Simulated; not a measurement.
# Minibands of GaAs/InP superlattices

Wanted: band edges and complex bands along the stacking of GaAs/InP. The crystals are GaAs zinc blende(001) and InP zinc blende(001), on a common net of side 4.066 Å (+0.0 % and -3.5 % against typed lattice constants near PBE's). Layer spacings come from each crystal relaxed along the normal on that net, and the joins take bond lengths estimated from both crystals. The stacks are then relaxed. The first steps treat the bulk crystals alone. r2SCAN has lattice constants of its own, so the true strain differs.

Main program and level: unnamed code; r2SCAN DFT, plane waves, PAW files, in the first sound run; inputs show where later runs differ.

## Step 1: Set-up

Symmetry: F-43m, No. 216, cubic system. Conventional cell: a = 5.750 Å, b = 5.750 Å, c = 5.750 Å, α = 90.00°, β = 90.00°, γ = 90.00°. Nearest to Ga lie 4 As at 2.49 Å. Nearest to As lie 4 Ga at 2.49 Å. Farther neighbours are not listed.

## Step 2: Relaxing along the normal, strain 0, crystal GaAs zinc blende(001)

The crystal is held to the common net and relaxed along the normal.

Input file input.yaml:

```yaml
crystal:
  lattice:
    - [4.066, 0.0, 0.0]
    - [0.0, 4.066, 0.0]
    - [0.0, 0.0, 5.7498653588]
  atoms:
    - { symbol: Ga, position: [0.0, 0.0, 0.0] }
    - { symbol: As, position: [0.5, 0.0, 0.25] }
    - { symbol: Ga, position: [0.5, 0.5, 0.5] }
    - { symbol: As, position: [0.0, 0.5, 0.75] }
kpoints:
  mp_grid: { grid: [6, 6, 4] }
scf:
  occupations: { method: fixed }
  max_iter: 120
hamiltonian:
  xc: r2scan
output: {}
relax:
  f_tol: 0.01
  max_steps: 40
  cell: { fix: [a, b, angles] }
```

Run with:

```console
$ dft run input.yaml --threads 4 --pin off --max-ram 10240MiB --backend cpu --events-out ev --progress --plain --runs-dir out
```

Numbers of over 12 decimals in the logs are rounded to 6 here.

The program printed:

```text
Engine: dft, aarch64-unknown-linux-gnu
Pseudopotentials: kind: paw
Pseudopotential: Ga, paw, valence charge 13, recommended cutoff 500 eV (meta_gga), Ga.paw
Pseudopotential: As, paw, valence charge 15, recommended cutoff 500 eV (meta_gga), As.paw
Functional definition: r2SCAN
  parameter k0 = 0.174
  parameter k1 = 0.065
  parameter a1 = 4.9479
  exchange = r2scan_x(k0 = k0, k1 = k1, a1 = a1)
  correlation = r2scan_c
Crystal: 4 atoms, lattice volume = 95.059 Å³
Basis set: ecut = 500 eV, 2429 PW (Γ), exchange–correlation on 120×120×180 points (64 copies of the dense FFT grid, shifted against one another)
Bands: 34, of which v1, the nominal top of the filled ones, is band 28 counted from 1 (27 counted from 0)
Symmetry: 16 space group operations
Space group: I-4m2 (ITA 119), of the structure as read, at distance tolerance 4.6e-5 Å
k-points: 30 of 144 (time reversal used)
Non-local potential: Ga, projectors of the file, l = 0: 2, l = 1: 2, l = 2: 3, l = 3: 1
Non-local potential: As, projectors of the file, l = 0: 2, l = 1: 2, l = 2: 3, l = 3: 1
PAW form: soft (Blöchl's): semilocal exchange-correlation on the pseudo side does not see the compensation charge
PAW frozen core: Ga, regenerated for the run's functional (the file was generated under x = pbe(κ = 0.804, μ = 0.219515), c = pbe(β = 0.066725))
PAW frozen core: As, regenerated for the run's functional (the file was generated under x = pbe(κ = 0.804, μ = 0.219515), c = pbe(β = 0.066725))
PAW one-centre angular grid: Ga, 590 points (default); XC on 160 Gauss nodes
PAW one-centre angular grid: As, 590 points (default); XC on 160 Gauss nodes
Initial density: superposition of atomic densities (neutral atoms: chi_scale 0, normalization atom), corrected by the library's trained network
Initial wavefunctions: pseudopotential atomic-orbital guess
Functional: x = r2scan, c = r2scan; τ floored in thin density (d = 2e-4 eV/Å³)
SCF iter   1: F=—  HF=-17311.449317 eV  |F-HF|=—  |Δ(HF+E_count)|=         —  Δρ=7.95e-3  dr2=2.22e-2  dr2_τ=7.28e-3  ethr=1.77e-3  ⟨swp⟩=4.2  Hψ=3382  notcnv=0  defer=97
preconditioner: auto → Resta (q_TF=auto, 2.498 Å⁻¹)  ε∞=3.2  [insulator: Δε(μ)=0.553 eV  Ē_g=15.269 eV  n_scr=28 (ndim 8)  ℏωp=22.9 eV  f_vac=0.104  ε∞_Penn≈3.2]
SCF iter   2: F=—  HF=-17311.462840 eV  |F-HF|=—  |Δ(HF+E_count)|=   1.35e-2  Δρ=2.04e-3  dr2=2.71e-3  dr2_τ=7.42e-5  ethr=3.97e-5  ⟨swp⟩=2.7  Hψ=2204  notcnv=0  defer=117
SCF iter   3: F=—  HF=-17311.462579 eV  |F-HF|=—  |Δ(HF+E_count)|=   2.61e-4  Δρ=1.77e-3  dr2=1.42e-3  dr2_τ=7.59e-6  ethr=4.84e-6  ⟨swp⟩=2.0  Hψ=1566  notcnv=0  defer=90
automatic band count: iteration 3 solves 33 bands in place of 34: the levels show a gap, and the empty bands left out lie too high to hold charge; the band table lists the bands solved (type scf.n_extra_bands for more)
SCF iter   4: F=—  HF=-17311.462819 eV  |F-HF|=—  |Δ(HF+E_count)|=   2.41e-4  Δρ=3.18e-4  dr2=8.84e-5  dr2_τ=1.33e-6  ethr=2.53e-6  ⟨swp⟩=3.0  Hψ=1866  notcnv=0  defer=90
SCF iter   5: F=—  HF=-17311.462787 eV  |F-HF|=—  |Δ(HF+E_count)|=   3.27e-5  Δρ=1.01e-4  dr2=1.06e-5  dr2_τ=1.83e-7  ethr=1.58e-7  ⟨swp⟩=2.0  Hψ=1806  notcnv=0  defer=26
SCF iter   6: F=—  HF=-17311.462793 eV  |F-HF|=—  |Δ(HF+E_count)|=   6.63e-6  Δρ=3.52e-5  dr2=2.25e-6  dr2_τ=2.34e-8  ethr=1.90e-8  ⟨swp⟩=2.0  Hψ=1433  notcnv=0  defer=30
SCF iter   7: F=—  HF=-17311.462794 eV  |F-HF|=—  |Δ(HF+E_count)|=   5.77e-7  Δρ=9.53e-6  dr2=1.54e-7  dr2_τ=9.38e-10  ethr=4.02e-9  ⟨swp⟩=2.0  Hψ=1206  notcnv=0  defer=35
SCF iter   8: F=-17311.462794 eV  HF=-17311.462794 eV  |F-HF|=1.89e-10  |Δ(HF+E_count)|=   4.78e-9  Δρ=1.22e-6  dr2=2.36e-9  dr2_τ=1.60e-11  ethr=1.79e-10  ⟨swp⟩=4.0  Hψ=3582  notcnv=0
SCF 1 converged in 8 iterations: F = -17311.462794 eV  dr2 = 2.36e-9
  greatest PAW one-centre occupation: 0.999 electrons in one spin orbital (limit 2), on the As atom at site 3 (counted from 0), in its partial waves of l = 2
relax step   1: F+E_penalty+E_count = -17311.46279398 eV  Δ(F+E_penalty+E_count) = +0.000e0 eV  max|allowed force component| = 7.763e-17 eV/Å  Δτ_max = 0.0000 Å  P = -2.885 GPa  Ω = 95.059 Å³  fix = [a, b, alpha, beta, gamma]  reactions: a -2.830, b -2.830 GPa  (8 SCF iters, dr2 threshold 1.00e-7 eV, accepted)
Crystal: 4 atoms, lattice volume = 92.309 Å³
Basis set: ecut = 500 eV, 2373 PW (Γ), exchange–correlation on 120×120×180 points (64 copies of the dense FFT grid, shifted against one another)
Initial density: handed on by an earlier stage of this run
Initial wavefunctions: those handed on with the density
iter 1 solved again at ethr=3.56e-6 eV; its pass at ethr=3.10e-3 eV (dr2=1.99e-3 eV) is discarded
SCF iter   1: F=—  HF=-17311.469828 eV  |F-HF|=—  |Δ(HF+E_count)|=         —  Δρ=1.45e-3  dr2=2.00e-3  dr2_τ=4.44e-3  ethr=3.56e-6  ⟨swp⟩=1.6  Hψ=4951  notcnv=0  defer=57
automatic band count: iteration 1 solves 32 bands in place of 34: the levels show a gap, and the empty bands left out lie too high to hold charge; the band table lists the bands solved (type scf.n_extra_bands for more)
preconditioner: auto → Resta (q_TF=auto, 2.510 Å⁻¹)  ε∞=3.6  [insulator: Δε(μ)=0.693 eV  Ē_g=14.450 eV  n_scr=28 (ndim 8)  ℏωp=23.2 eV  f_vac=0.082  ε∞_Penn≈3.6]
SCF iter   2: F=—  HF=-17311.488267 eV  |F-HF|=—  |Δ(HF+E_count)|=   1.84e-2  Δρ=1.12e-3  dr2=1.30e-3  dr2_τ=7.79e-6  ethr=3.56e-6  ⟨swp⟩=3.0  Hψ=1636  notcnv=0  defer=60
SCF iter   3: F=—  HF=-17311.488440 eV  |F-HF|=—  |Δ(HF+E_count)|=   1.74e-4  Δρ=5.23e-4  dr2=2.92e-4  dr2_τ=2.26e-6  ethr=2.32e-6  ⟨swp⟩=2.0  Hψ=1225  notcnv=0  defer=60
SCF iter   4: F=—  HF=-17311.488540 eV  |F-HF|=—  |Δ(HF+E_count)|=   9.96e-5  Δρ=2.58e-4  dr2=2.72e-5  dr2_τ=4.97e-7  ethr=5.22e-7  ⟨swp⟩=2.0  Hψ=1860  notcnv=0  defer=60
SCF iter   5: F=—  HF=-17311.488518 eV  |F-HF|=—  |Δ(HF+E_count)|=   2.19e-5  Δρ=1.10e-4  dr2=1.08e-5  dr2_τ=8.26e-8  ethr=4.85e-8  ⟨swp⟩=2.0  Hψ=1710  notcnv=0  defer=57
SCF iter   6: F=-17311.488518 eV  HF=-17311.488519 eV  |F-HF|=1.08e-7  |Δ(HF+E_count)|=   4.50e-7  Δρ=1.76e-5  dr2=3.48e-7  dr2_τ=2.76e-9  ethr=7.14e-10  ⟨swp⟩=3.4  Hψ=3985  notcnv=0
SCF 2 converged in 6 iterations: F = -17311.488518 eV  dr2 = 3.48e-7
relax step   2: F+E_penalty+E_count = -17311.48851841 eV  Δ(F+E_penalty+E_count) = -2.572e-2 eV  max|allowed force component| = 1.115e-16 eV/Å  Δτ_max = 0.0000 Å  P = -1.033 GPa  Ω = 92.309 Å³  energy of the carried Pulay correction = +6.503e-4 eV  fix = [a, b, alpha, beta, gamma]  reactions: a -1.603, b -1.603 GPa  (6 SCF iters, dr2 threshold 4.00e-7 eV, accepted)
Crystal: 4 atoms, lattice volume = 92.405 Å³
Basis set: ecut = 500 eV, 2397 PW (Γ), exchange–correlation on 120×120×180 points (64 copies of the dense FFT grid, shifted against one another)
iter 1 solved again at ethr=5.44e-9 eV; its pass at ethr=3.10e-3 eV (dr2=3.05e-6 eV) is discarded
SCF iter   1: F=—  HF=-17311.488498 eV  |F-HF|=—  |Δ(HF+E_count)|=         —  Δρ=5.53e-5  dr2=2.46e-6  dr2_τ=5.71e-6  ethr=5.44e-9  ⟨swp⟩=3.1  Hψ=4370  notcnv=0  defer=9
automatic band count: iteration 1 solves 32 bands in place of 34: the levels show a gap, and the empty bands left out lie too high to hold charge; the band table lists the bands solved (type scf.n_extra_bands for more)
preconditioner: auto → Resta (q_TF=auto, 2.510 Å⁻¹)  ε∞=3.6  [insulator: Δε(μ)=0.725 eV  Ē_g=14.433 eV  n_scr=28 (ndim 8)  ℏωp=23.2 eV  f_vac=0.089  ε∞_Penn≈3.6]
SCF iter   2: F=—  HF=-17311.488526 eV  |F-HF|=—  |Δ(HF+E_count)|=   2.87e-5  Δρ=4.77e-5  dr2=2.12e-6  dr2_τ=1.04e-8  ethr=4.39e-9  ⟨swp⟩=2.3  Hψ=1516  notcnv=0  defer=16
SCF iter   3: F=—  HF=-17311.488527 eV  |F-HF|=—  |Δ(HF+E_count)|=   3.04e-7  Δρ=2.15e-5  dr2=4.31e-7  dr2_τ=3.55e-9  ethr=3.79e-9  ⟨swp⟩=2.0  Hψ=1147  notcnv=0  defer=19
SCF iter   4: F=—  HF=-17311.488527 eV  |F-HF|=—  |Δ(HF+E_count)|=   1.79e-7  Δρ=7.90e-6  dr2=4.58e-8  dr2_τ=4.80e-10  ethr=7.69e-10  ⟨swp⟩=2.0  Hψ=1800  notcnv=0  defer=19
SCF iter   5: F=-17311.488527 eV  HF=-17311.488527 eV  |F-HF|=2.52e-9  |Δ(HF+E_count)|=   3.61e-8  Δρ=4.02e-6  dr2=1.35e-8  dr2_τ=1.26e-10  ethr=5.20e-11  ⟨swp⟩=5.0  Hψ=4044  notcnv=0
SCF 3 converged in 5 iterations: F = -17311.488527 eV  dr2 = 1.35e-8
relax step   3: F+E_penalty+E_count = -17311.48852687 eV  Δ(F+E_penalty+E_count) = -8.460e-6 eV  max|allowed force component| = 7.589e-17 eV/Å  Δτ_max = 0.0000 Å  P = -1.102 GPa  Ω = 92.405 Å³  energy of the carried Pulay correction = +6.274e-4 eV  fix = [a, b, alpha, beta, gamma]  reactions: a -1.651, b -1.651 GPa  (5 SCF iters, dr2 threshold 2.91e-8 eV, accepted)
Initial wavefunctions: pseudopotential atomic-orbital guess (no wavefunctions were taken with the density)
iter 1 solved again at ethr=1.70e-7 eV; its pass at ethr=3.10e-3 eV (dr2=9.53e-5 eV) is discarded
SCF iter   1: F=—  HF=-17311.487984 eV  |F-HF|=—  |Δ(HF+E_count)|=         —  Δρ=3.41e-5  dr2=3.56e-7  dr2_τ=3.80e-7  ethr=1.70e-7  ⟨swp⟩=2.0  Hψ=5546  notcnv=0  defer=119
preconditioner: auto → Resta (q_TF=auto, 2.510 Å⁻¹)  ε∞=3.3  [insulator: Δε(μ)=0.724 eV  Ē_g=15.270 eV  n_scr=28 (ndim 8)  ℏωp=23.2 eV  f_vac=0.088  ε∞_Penn≈3.3]
SCF iter   2: F=—  HF=-17311.487985 eV  |F-HF|=—  |Δ(HF+E_count)|=   1.13e-6  Δρ=2.30e-5  dr2=2.23e-7  dr2_τ=8.94e-9  ethr=6.36e-10  ⟨swp⟩=2.0  Hψ=1492  notcnv=0  defer=66
SCF iter   3: F=—  HF=-17311.487985 eV  |F-HF|=—  |Δ(HF+E_count)|=   7.40e-8  Δρ=3.24e-6  dr2=4.14e-9  dr2_τ=7.37e-10  ethr=3.99e-10  ⟨swp⟩=2.0  Hψ=1504  notcnv=0  defer=66
SCF iter   4: F=—  HF=-17311.487985 eV  |F-HF|=—  |Δ(HF+E_count)|=   1.34e-8  Δρ=1.46e-6  dr2=1.18e-9  dr2_τ=1.15e-11  ethr=7.40e-12  ⟨swp⟩=2.0  Hψ=1512  notcnv=0  defer=66
SCF iter   5: F=—  HF=-17311.487985 eV  |F-HF|=—  |Δ(HF+E_count)|=  2.04e-10  Δρ=3.74e-7  dr2=3.92e-11  dr2_τ=2.94e-12  ethr=1.00e-12  ⟨swp⟩=3.0  Hψ=4296  notcnv=0
SCF iter   6: F=-17311.487985 eV  HF=-17311.487985 eV  |F-HF|=7.28e-12  |Δ(HF+E_count)|=  1.35e-10  Δρ=2.24e-7  dr2=2.03e-11  dr2_τ=4.13e-13  ethr=1.00e-12  ⟨swp⟩=4.0  Hψ=3605  notcnv=0
SCF 4 converged in 6 iterations: F = -17311.487985 eV  dr2 = 2.03e-11
relax step   4: F+E_penalty+E_count = -17311.48798483 eV  Δ(F+E_penalty+E_count) = +5.420e-4 eV  max|allowed force component| = 7.221e-17 eV/Å  Δτ_max = 0.0000 Å  P = -1.107 GPa  Ω = 92.405 Å³  fix = [a, b, alpha, beta, gamma]  reactions: a -1.654, b -1.654 GPa  stress off target by 1.29e-2 GPa on what of the cell is left free  SCF on the basis re-selected at this cell (its energy is not comparable with the rows above)  (6 SCF iters)
basis re-selected at this cell: Δ(F+E_penalty+E_count) = +5.420e-4 eV, ΔP = -0.005 GPa vs the last step (what re-selecting the basis moved, of the pressure what is left beyond the Pulay correction that the steps carried, after the strain that the cell walked since its last selection, with what the two solves' SCF thresholds leave and, on support functions, any second-order correction that the steps lacked; it is no m [...]
SCF converged after 6 iterations
Free energy (F): -17311.487985 eV
Harris-Foulkes:  -17311.487985 eV  (|F-HF|=7.28e-12)
Internal energy: -17311.487985 eV  (E = F + TS)
E sigma→0 (E₀):  -17311.487985 eV
Fermi energy:    7.742887 eV
--- Per-component energies (eV) ---
  E_band       = -676.667425
  E_kinetic    = 435.965129
  E_local      = -7902.205167  (includes V_loc(G=0)·N_el)
  E_nonlocal   = -485.696944
  E_hartree    = 3979.481078
  E_xc         = -272.574313
  E_vxc        = -286.937399  (∫ρ·V_xc dr)
  E_paw        = -7704.269229  (= ΣΔE_a)
  E_vpaw       = -411.759776  (= ΣTr[D̂ρ^β])
  E_aug_tail   = -0.000091  (compensation charges beyond the density's cutoff)
  E_vtau       = 15.004804  (kinetic-family band-sum trace: ∫τ·v_τ [+ j·A + Jᵃ·Aᵃ] dr)
  E_ewald      = -5357.967494
  E_core_change = -4.220955  (= ΣΔE_core)
  E_smearing   = -0.000000  (= −TS)
  E_closure    = 0.000000  (closes the sum)
  Σ components = -17311.487985   (vs F -17311.487985, Δ=0.00e0)
--- Forces (eV/Å), atoms counted from 1 ---
  atom   1  Ga     0.00000000    -0.00000000    -0.00000000
  atom   2  As    -0.00000000     0.00000000    -0.00000000
  atom   3  Ga     0.00000000    -0.00000000    -0.00000000
  atom   4  As    -0.00000000     0.00000000    -0.00000000
  max |Σ_I F_I| component: 2.62e-16 eV/Å
--- Stress (GPa, compression-positive) ---
       -1.653981       0.000000       0.000000
        0.000000      -1.653981       0.000000
        0.000000       0.000000      -0.012880
  P = ⅓ Tr σ = -1.1069 GPa (-11.069 kbar)
--- Relaxed structure (3 steps of the walk, 3 accepted, 1 SCFs on fresh bases) ---
  F+E_penalty+E_count = -17311.48798483 eV   max|allowed force component| = 7.221e-17 eV/Å   (the final SCF, on the basis selected at the relaxed cell)
  cell:  # Å, volume = 92.4047 Å³
    - [4.066, 0, 0]
    - [0, 4.066, 0]
    - [0, 0, 5.589325]
  atoms:
    - { symbol: Ga, position: [0, 0, 0] }
    - { symbol: As, position: [0.5, 0, 0.250000] }
    - { symbol: Ga, position: [0.5, 0.5, 0.500000] }
    - { symbol: As, position: [0, 0.5, 0.750000] }
```

Wall time 16 s (4 threads of Arm Neoverse V2, shared host); peak memory 0.53 GiB.

Relaxation path:

```tsv
step	energy less that of the first step (eV)	largest force component (eV/Å)	pressure (GPa)	volume (Å³)
1	0.0000	0.0000	-2.89	95.06
2	-0.0257	0.0000	-1.03	92.31
3	-0.0257	0.0000	-1.10	92.40
4*	-0.0252	0.0000	-1.11	92.40
```

Relaxation steps marked * repeat the geometry before them on a plane-wave basis chosen anew for their cell, so energy and pressure can jump there.

The run keeps the 16 symmetry operations that it works with, so distortions that break them were not tested.

```tsv
cell as run	before	after	change
a (Å)	4.066	4.066	+0.0 %
b (Å)	4.066	4.066	+0.0 %
c (Å)	5.750	5.589	-2.8 %
volume (Å³/atom)	23.76	23.10	-2.8 %
```

The relaxed structure:

```xyz
4
Lattice="4.0660 0.0000 0.0000 0.0000 4.0660 0.0000 0.0000 0.0000 5.5893" Properties=species:S:1:pos:R:3 pbc="T T T"
Ga    0.0000    0.0000    0.0000
As    2.0330    0.0000    1.3973
Ga    2.0330    2.0330    2.7947
As    0.0000    2.0330    4.1920
```

This step gave:

| Item | Value |
| --- | --- |
| free energy | -17311.4880 eV |
| Fermi energy | 7.743 eV |
| pressure | -1.107 GPa |

The cell shrank by 2.8 % in volume.

## Step 3: Band edges, strain 0, crystal GaAs zinc blende(001)

The band edges of this cell are searched, off the mesh as well.

input.yaml: that of step 2 with these lines changed.

```diff
@@ -4,3 +4,3 @@
     - [0.0, 4.066, 0.0]
-    - [0.0, 0.0, 5.7498653588]
+    - [0.0, 0.0, 5.5893246219]
   atoms:
@@ -12,2 +12,3 @@
   mp_grid: { grid: [6, 6, 4] }
+  band_path: { path: [VBM, CBM], npoints: 24 }
 scf:
@@ -17,6 +18,7 @@
   xc: r2scan
-output: {}
-relax:
-  f_tol: 0.01
-  max_steps: 40
-  cell: { fix: [a, b, angles] }
+output:
+  eigenvalues: true
+checkpoint:
+  write: GaAs.run
+  compress: false
+  write_wavefunctions: false
```

The program printed:

```text
[...]
Crystal: 4 atoms, lattice volume = 92.405 Å³
Basis set: ecut = 500 eV, 2397 PW (Γ), exchange–correlation on 120×120×180 points (64 copies of the dense FFT grid, shifted against one another)
Bands: 34, of which v1, the nominal top of the filled ones, is band 28 counted from 1 (27 counted from 0)
Symmetry: 16 space group operations
[...]
k-points: 30 of 144 (time reversal used)
[...]
SCF iter   1: F=—  HF=-17311.471828 eV  |F-HF|=—  |Δ(HF+E_count)|=         —  Δρ=8.02e-3  dr2=2.21e-2  dr2_τ=8.11e-3  ethr=1.77e-3  ⟨swp⟩=4.5  Hψ=3405  notcnv=0  defer=108
[...]
SCF iter   8: F=-17311.487985 eV  HF=-17311.487985 eV  |F-HF|=3.42e-10  |Δ(HF+E_count)|=   9.16e-9  Δρ=1.15e-6  dr2=2.03e-9  dr2_τ=1.42e-11  ethr=1.79e-10  ⟨swp⟩=8.6  Hψ=3680  notcnv=0
SCF 1 converged in 8 iterations: F = -17311.487985 eV  dr2 = 2.03e-9
[...]
NSCF: frozen V_eff on 40 k-points
[...]
SCF converged after 8 iterations
Free energy (F): -17311.487985 eV
[...]
Internal energy: -17311.487985 eV  (E = F + TS)
E sigma→0 (E₀):  -17311.487985 eV
Fermi energy:    7.742870 eV
[...]
--- Band table (eV; the first three rows and the last of 30) ---
  k-point 0: bands = [... 24 lower, 4.8158, 7.5832, 7.5832, 7.7429, 8.4667, 9.3216, 9.4170, 11.6293, ... 2 higher]
  k-point 1: bands = [... 24 lower, 5.0854, 5.7785, 6.9189, 6.9189, 9.2419, 10.1876, 10.2127, 11.0407, ... 2 higher]
  k-point 2: bands = [... 24 lower, 5.8503, 5.8503, 5.8503, 5.8503, 9.7633, 9.7633, 11.2653, 11.2653, ... 2 higher]
  k-point 29: bands = [... 24 lower, 4.1070, 4.1070, 4.3055, 4.3055, 12.7696, 12.7696, 12.8739, 12.8739, ... 2 higher]
```

Run time: 16 s. Hardware: 4 threads; peak memory 0.52 GiB.

This step gave:

| Property | Result |
| --- | --- |
| gap on the k-mesh | 0.7238 eV |
| gap on path | 0.7238 eV, by band count; negative where bands overlap |
| edge places on path | 0, 0 1/A along the path |

Levels at VBM (eV): -6.87, -2.93, -2.93, -0.16, -0.16, 0.00, 0.72, 1.58, 1.67, 3.89, 3.97, 3.97.

The searched edges give 0.724 eV, as on the mesh.

(Continued in part 2 of 5.)

[Logs are printed without paths, hosts, clocks, repeated set-up lines and the standing remarks that a program may print on its own settings, such as how far it seeks lower states.]

[Hosts, paths, dates, database ids (printed as entryN), source tags and the programs' standing remarks are cut or masked in the printed files.]
